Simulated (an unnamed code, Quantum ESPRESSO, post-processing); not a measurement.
# Zr2CO2 MXene, 1 layer in a field-effect set-up, part 7 of 8

Aim: where the induced charge goes and how the bands change when Zr2CO2 MXene, 1 layer is doped by a gate.

Quantum ESPRESSO 7.5; plane-wave DFT, LDA, GBRV ultrasoft pseudopotentials; geometry by the unnamed code with PAW datasets.

So far. Step 19 (Band structure: charge -0.0937 e against a gate): Along this path the valence top lies at Γ and the conduction bottom at M.

## (20) Induced charge

The planar mean oscillates, so the rows of the table below give means over windows of 0.5 Å about each position, cut where the curve ends. Its maxima inside the range that stand out by 2 % of the span (Å: e/Å³): 10.44: 0.00612, 11.34: 0.00325, 12.80: 0.00101, 14.94: 2.0e-4, 15.50: 1.5e-4, 16.17: 3.1e-4. Its minima: 11.01: 0.00241, 11.90: 4.6e-6, 14.37: -4.2e-4, 15.27: -8.1e-6, 15.83: -2.1e-4.

Table of planar mean by z; means over each step:

```
z (Å)  planar mean (e/Å³)
  6.5             -2.6e-7
  7.0             -7.3e-7
  7.5              4.2e-6
  8.0              6.3e-5
  8.5              2.5e-4
  9.0              7.7e-4
  9.5             0.00200
 10.0             0.00430
 10.5             0.00569
 11.0             0.00306
 11.5             0.00201
 12.0              1.1e-4
 12.5              4.7e-4
 13.0              7.5e-4
 13.5              2.8e-4
 14.0             -1.0e-4
 14.5             -2.6e-4
 15.0              1.1e-4
 15.5              3.0e-5
 16.0              1.0e-4
 16.5              1.4e-4
 17.0              2.1e-5
 17.5              4.9e-7
 18.0             -1.2e-6
 18.5             -6.3e-7
 19.0             -2.4e-7
```

Table of running integral, electrons below z by z:

z (Å), running integral, electrons below z (e/Å²) and a bar from the least value:
```
      7.5    0.00000 
      8.0    0.00001 
      8.5    0.00009 
      9.0    0.00035 #
      9.5    0.00105 ###
     10.0    0.00269 ########
     10.5    0.00551 #################
     11.0    0.00753 #######################
     11.5    0.00891 ###########################
     12.0    0.00910 ############################
     12.5    0.00921 ############################
     13.0    0.00964 #############################
     13.5    0.00984 ##############################
     14.0    0.00988 ##############################
     14.5    0.00971 #############################
     15.0    0.00974 ##############################
     15.5    0.00978 ##############################
     16.0    0.00976 ##############################
     16.5    0.00987 ##############################
     17.0    0.00990 ##############################
     17.5    0.00990 ##############################
     18.0    0.00990 ##############################
     18.5    0.00990 ##############################
     19.0    0.00990 ##############################
     19.5    0.00990 ##############################
     20.0    0.00990 ##############################
     20.5    0.00990 ##############################
     21.0    0.00990 ##############################
     21.5    0.00990 ##############################
     22.0    0.00990 ##############################
     22.5    0.00990 ##############################
     23.0    0.00990 ##############################
     23.5    0.00990 ##############################
     24.0    0.00990 ##############################
     24.5    0.00990 ##############################
     25.0    0.00990 ##############################
     25.5    0.00990 ##############################
     26.0    0.00990 ##############################
     26.5    0.00990 ##############################
```

## (21) Projected density of states

projwfc.x splits the states by atom and orbital; the spilling says how much the atomic basis misses.

Contents of pdos.in:

```
&projwfc
  prefix = 'g3'
  outdir = './out'
  filpdos = 'pdos'
  Emin = -2.478
  Emax = 3.522
  DeltaE = 0.04
  ngauss = 0
  degauss = 0.005
/
```

Started as:

```sh
OMP_NUM_THREADS=1 mpirun -n 4 projwfc.x -in pdos.in > pdos.out
```

What it wrote:

```text
[banner, memory and clock lines left out]
Program PROJWFC v.7.5 starts

          URL

     ./out/g3.save/

     IMPORTANT: XC functional enforced from input :
     Exchange-correlation= PZ
                           (   1   1   0   0   0   0   0)
     Any further DFT definition will be discarded
     Please, verify this is what you really want

     Adding charged plate to compensate the charge of the system - add_gatefield
     see PRB 89, 245406 (2014), works only for 2D systems perpendicular to z
                                i.e. 3rd lattice vector is (0,0,c)

        prefactor of the potential in [Ha a.u.]:    -0.017413
               position of the gate within cell:     0.21519
         ion-gate + gate-gate contribution to the total energy:   -14.152668
                         gate-gate contribution:     0.013850

        Adding potential to prevent charge spilling into region of the gate
        Potential is linearly increased and decreased within the first/last eopreg of block_size
        block_size =  0.14841 in units of unit cell length
        block_height =  2.00000 in Ry

     negative rho (up, down):  1.251E-01 0.000E+00

     Adding external electric field

     Computed dipole along edir(3) :
        Dipole               -0.8512 Ry au,         -2.1636 Debye
        Dipole field         -0.0062 Ry au,

        Potential amp.        0.6264 Ry
        Total length         50.4244 bohr

     Gaussian broadening (read from input): ngauss,degauss=   0    0.005000

     Calling projwave ....
     one sub-group per band group will be used

     linear algebra parallelized on   4 procs

  Problem Sizes
  natomwfc =           38
  nx       =           19
  nbnd     =           26
  nkstot   =           19
  npwx     =         1850
  nkb      =           70

     Atomic states used for projection
     (read from pseudopotential files):

     state #   1: atom   1 (O  ), wfc  1 (l=0 m= 1)
     state #   2: atom   1 (O  ), wfc  2 (l=1 m= 1)
     state #   3: atom   1 (O  ), wfc  2 (l=1 m= 2)
     state #   4: atom   1 (O  ), wfc  2 (l=1 m= 3)
     state #   5: atom   2 (Zr ), wfc  1 (l=0 m= 1)
     state #   6: atom   2 (Zr ), wfc  2 (l=1 m= 1)
     state #   7: atom   2 (Zr ), wfc  2 (l=1 m= 2)
     state #   8: atom   2 (Zr ), wfc  2 (l=1 m= 3)
     state #   9: atom   2 (Zr ), wfc  3 (l=2 m= 1)
     state #  10: atom   2 (Zr ), wfc  3 (l=2 m= 2)
     state #  11: atom   2 (Zr ), wfc  3 (l=2 m= 3)
     state #  12: atom   2 (Zr ), wfc  3 (l=2 m= 4)
     state #  13: atom   2 (Zr ), wfc  3 (l=2 m= 5)
     state #  14: atom   2 (Zr ), wfc  4 (l=0 m= 1)
     state #  15: atom   2 (Zr ), wfc  5 (l=1 m= 1)
     state #  16: atom   2 (Zr ), wfc  5 (l=1 m= 2)
     state #  17: atom   2 (Zr ), wfc  5 (l=1 m= 3)
     state #  18: atom   3 (C  ), wfc  1 (l=0 m= 1)
     state #  19: atom   3 (C  ), wfc  2 (l=1 m= 1)
     state #  20: atom   3 (C  ), wfc  2 (l=1 m= 2)
     state #  21: atom   3 (C  ), wfc  2 (l=1 m= 3)
     state #  22: atom   4 (Zr ), wfc  1 (l=0 m= 1)
     state #  23: atom   4 (Zr ), wfc  2 (l=1 m= 1)
     state #  24: atom   4 (Zr ), wfc  2 (l=1 m= 2)
     state #  25: atom   4 (Zr ), wfc  2 (l=1 m= 3)
     state #  26: atom   4 (Zr ), wfc  3 (l=2 m= 1)
     state #  27: atom   4 (Zr ), wfc  3 (l=2 m= 2)
     state #  28: atom   4 (Zr ), wfc  3 (l=2 m= 3)
     state #  29: atom   4 (Zr ), wfc  3 (l=2 m= 4)
     state #  30: atom   4 (Zr ), wfc  3 (l=2 m= 5)
     state #  31: atom   4 (Zr ), wfc  4 (l=0 m= 1)
     state #  32: atom   4 (Zr ), wfc  5 (l=1 m= 1)
     state #  33: atom   4 (Zr ), wfc  5 (l=1 m= 2)
     state #  34: atom   4 (Zr ), wfc  5 (l=1 m= 3)
     state #  35: atom   5 (O  ), wfc  1 (l=0 m= 1)
     state #  36: atom   5 (O  ), wfc  2 (l=1 m= 1)
     state #  37: atom   5 (O  ), wfc  2 (l=1 m= 2)
     state #  38: atom   5 (O  ), wfc  2 (l=1 m= 3)

[... projections of each state ...]
Lowdin Charges:

     Atom #   1: total charge =   6.4367, s =  1.6134,
     Atom #   1: total charge =   6.4367, p =  4.8233, pz=  1.6249, px=  1.5992, py=  1.5992,
     Atom #   1: total charge =   6.4367, d =  0.0000, dz2=  0.0000, dxz=  0.0000, dyz=  0.0000, dx2-y2=  0.0000, dxy=  0.0000,
     Atom #   2: total charge =  11.4196, s =  2.1909,
     Atom #   2: total charge =  11.4196, p =  6.7491, pz=  2.2257, px=  2.2617, py=  2.2617,
     Atom #   2: total charge =  11.4196, d =  2.4795, dz2=  0.4102, dxz=  0.5420, dyz=  0.5420, dx2-y2=  0.4927, dxy=  0.4927,
     Atom #   3: total charge =   4.3904, s =  1.1000,
     Atom #   3: total charge =   4.3904, p =  3.2904, pz=  1.1538, px=  1.0683, py=  1.0683,
     Atom #   3: total charge =   4.3904, d =  0.0000, dz2=  0.0000, dxz=  0.0000, dyz=  0.0000, dx2-y2=  0.0000, dxy=  0.0000,
     Atom #   4: total charge =  11.3641, s =  2.1854,
     Atom #   4: total charge =  11.3641, p =  6.7278, pz=  2.2112, px=  2.2583, py=  2.2583,
     Atom #   4: total charge =  11.3641, d =  2.4509, dz2=  0.3998, dxz=  0.5354, dyz=  0.5354, dx2-y2=  0.4902, dxy=  0.4902,
     Atom #   5: total charge =   6.4020, s =  1.6165,
     Atom #   5: total charge =   6.4020, p =  4.7856, pz=  1.6072, px=  1.5892, py=  1.5892,
     Atom #   5: total charge =   6.4020, d =  0.0000, dz2=  0.0000, dxz=  0.0000, dyz=  0.0000, dx2-y2=  0.0000, dxy=  0.0000,
     Spilling Parameter:   0.0020
```

Numbers from this step:

- spilling of the projection: 0.002

The density of states has structure finer than the step of the table below, so its rows give means over 0.1 eV, whole bins alone (the curve runs from -3.00 to 2.36 eV). Peaks (eV: height): -2.76: 3.81, -2.28: 5.92, -2.08: 4.6, -1.60: 1.32, 0.28: 2.58, 0.68: 4.04, 2.08: 7.34.

Gaussian width 0.005 Ry; cut where the computed bands begin to run out. Density of states against energy, zero at the Fermi level; means over each step:

```
energy (eV)  density of states (states/eV a cell)
       -2.9                                  1.98
       -2.8                                  3.50
       -2.7                                  2.26
       -2.6                                  1.12
       -2.5                                  2.84
       -2.4                                  4.05
       -2.3                                  5.68
       -2.2                                  3.87
       -2.1                                  4.11
       -2.0                                  3.55
       -1.9                                  3.03
       -1.8                                  1.31
       -1.7                                 0.377
       -1.6                                  1.10
       -1.5                                 0.798
       -1.4                                 0.272
       -1.3                                 0.109
       -1.2                                 0.528
       -1.1                                 0.201
       -1.0                                0.0940
       -0.9                                 0.164
       -0.8                                0.0214
       -0.7                                9.3e-5
       -0.6                                     0
       -0.5                                     0
       -0.4                                     0
       -0.3                                7.9e-5
       -0.2                                0.0300
       -0.1                                 0.449
        0.0                                 0.769
        0.1                                 0.862
        0.2                                  1.93
        0.3                                  2.21
        0.4                                  1.54
        0.5                                  1.79
        0.6                                  2.37
        0.7                                  3.39
        0.8                                  1.58
        0.9                                  1.27
        1.0                                  1.42
        1.1                                 0.785
        1.2                                 0.865
        1.3                                 0.928
        1.4                                 0.544
        1.5                                 0.204
        1.6                                  1.24
        1.7                                  1.57
        1.8                                  2.03
        1.9                                  2.59
        2.0                                  4.11
        2.1                                  6.77
        2.2                                  6.03
        2.3                                  6.31
```

Projected DOS an atom over height of the atomic layer and energy from the Fermi level. Columns are the atomic layers from the bottom up.

Ten even steps from '_' (0.00 states/eV) to '@' (2.77 states/eV), each cell a mean:
```
..@@__%%__
__%%..**__
__--__::__
__________
__..__..__
__..__..__
__--__::__
__--__::__
__::__::__
__..______
__________
__________
__________
__________
__________
__________
____..____
....++....
..::##::..
..::##::..
__..--..__
__..--..__
```
Columns: height of the atomic layer (Å) from 11.2 to 15.8 (not evenly spaced); rows upwards: energy from the Fermi level (eV) from -3.00 to 2.36.

The atomic orbitals miss 0.2 % of the occupied states; for empty states the projections can miss much more.

On so few k points the sharp peaks and dips of the DOS are largely sampling.

(Part 7 of 8 ends here.)

[Logs are printed without paths, hosts, clocks, repeated set-up lines and the standing remarks that a program may print on its own settings, such as how far it seeks lower states.]

[Hosts, paths, dates, database ids (printed as entryN), source tags and the programs' standing remarks are cut or masked in the printed files.]

[Maps of the electrostatic potential energy from the unnamed code leave out the sawtooth potential of an applied field or a dipole correction, so their vacuum need not be flat; planar profiles and work functions include it.]
